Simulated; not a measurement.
System: (AlAs)1(MgS)3 [001] superlattice, started as zinc blende, space group Pmm2.

```yaml
crystal:
  lattice:
    - [2.83068, 2.83068, 0.00000]
    - [-2.83745, 2.83745, 0.00000]
    - [0.00000, 0.00000, 11.32040]
  atoms:
    - { symbol: Al, position: [0.00000, 0.00000, 0.99833] }
    - { symbol: As, position: [0.50000, 0.00000, 0.11157] }
    - { symbol: Mg, position: [0.50000, 0.50000, 0.25153] }
    - { symbol: Mg, position: [0.00000, 0.00000, 0.50146] }
    - { symbol: Mg, position: [0.50000, 0.50000, 0.74996] }
    - { symbol: S, position: [0.00000, 0.50000, 0.38064] }
    - { symbol: S, position: [0.50000, 0.00000, 0.62942] }
    - { symbol: S, position: [0.00000, 0.50000, 0.87709] }
```

Method: DFT PBEsol, scalar-relativistic, plane waves, PAW. Settings: cutoff 420 eV, 8×8×2 k-mesh, fixed occupations. With the field response the log warns that the k mesh is coarse for the force constants too, so the frequencies may not be converged. The starting cell was built on a prototype and not taken from a measurement, so the phase need not exist.

Question: Give the static dielectric tensor (ions relaxed, fixed cell) at this level of theory.

The orthorhombic system has no axis of order above two, so three different principal values are allowed. Polar modes add to the electronic screening, so the static value lies above ε∞ (5.30 on average), here by 3.13. The principal values of the static dielectric tensor (ions relaxed, fixed cell) are 7.77, 8.32 and 9.18.

Static dielectric tensor (ions relaxed, fixed cell):

```
 8.75 -0.43  0.00
-0.43  8.75  0.00
 0.00  0.00  7.77
```

Measured cost: 3.1 min on 8 threads of Intel Xeon 6975P-C (Granite Rapids), shared host (DFPT phonons and Raman tensors, PBEsol, Mg3AlAsS3, 8 atoms, k-mesh 8×8×2, cutoff 420 eV).

[Logs are printed without paths, hosts, clocks, repeated set-up lines and the standing remarks that a program may print on its own settings, such as how far it seeks lower states.]

[Hosts, paths, dates, database ids (printed as entryN), source tags and the programs' standing remarks are cut or masked in the printed files.]
